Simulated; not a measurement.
W wire along [111], 4 atoms a period, Sn in place of one W: transmission against energy.

Method: DFT PBE, plane waves, PAW; transmission of a junction in a wire. Settings: cutoff 420 eV, 1×1×4 k-mesh, Fermi-Dirac occupations, smearing width 0.05 eV, defect Sn in place of one W, PAW set soft 2. The program's warnings: xc potential rough in thin density. The program calls the step of the lead's Hamiltonian too large. Spin-orbit coupling is left out.

Transmission, one spin against energy, zero at the Fermi level:

| energy (eV) | transmission, one spin |
| --- | --- |
| -1.50 | 1.87 |
| -1.40 | 1.45 |
| -1.29 | 1.19 |
| -1.22 | 2.80 |
| -1.19 | 2.30 |
| -1.08 | 2.63 |
| -0.97 | 1.81 |
| -0.87 | 3.77 |
| -0.77 | 3.93 |
| -0.69 | 3.88 |
| -0.59 | 3.53 |
| -0.48 | 2.90 |
| -0.38 | 1.73 |
| -0.28 | 1.65 |
| -0.17 | 2.63 |
| -0.07 | 3.15 |
| 0.01 | 3.25 |
| 0.04 | 3.18 |
| 0.14 | 2.03 |
| 0.25 | 2.00 |
| 0.35 | 2.20 |
| 0.46 | 3.06 |
| 0.56 | 3.60 |
| 0.67 | 3.47 |
| 0.74 | 3.81 |
| 0.81 | 4.30 |
| 0.84 | 4.27 |
| 0.95 | 3.81 |
| 1.05 | 2.02 |
| 1.16 | 1.17 |
| 1.26 | 2.51 |
| 1.37 | 2.50 |
| 1.48 | 2.54 |

Read off the main features.

Each channel passes at most one electron wave, so a value between whole numbers means that at least one channel is partly reflected. The transmission at the Fermi level comes to 3.25.

Measured cost of this study's runs, whether or not they are used above (cutoff 420 eV), all on 1 × NVIDIA GB200 (shared by up to 2 runs) with 16 threads of Arm Neoverse V2, shared host:

| run | level | formula | atoms | k-mesh | wall time |
| --- | --- | --- | --- | --- | --- |
| cell relaxation | PBE | W | 4 | 1×1×30 | 3.7 s |
| SCF and transmission | PBE | W | 4 | 1×1×30 | 61 s |
| relaxation of atoms | PBE, spin-polarised | SnW35 | 36 | 1×1×2 | 10 s |
| SCF, transmission and DOS | PBE | SnW35 | 36 | 1×1×4 | 76 s |
| SCF and transmission (altered settings) | PBE | W | 4 | 1×1×30 | 61 s |

[Hosts, paths, dates, database ids (printed as entryN), source tags and the programs' standing remarks are cut or masked in the printed files.]
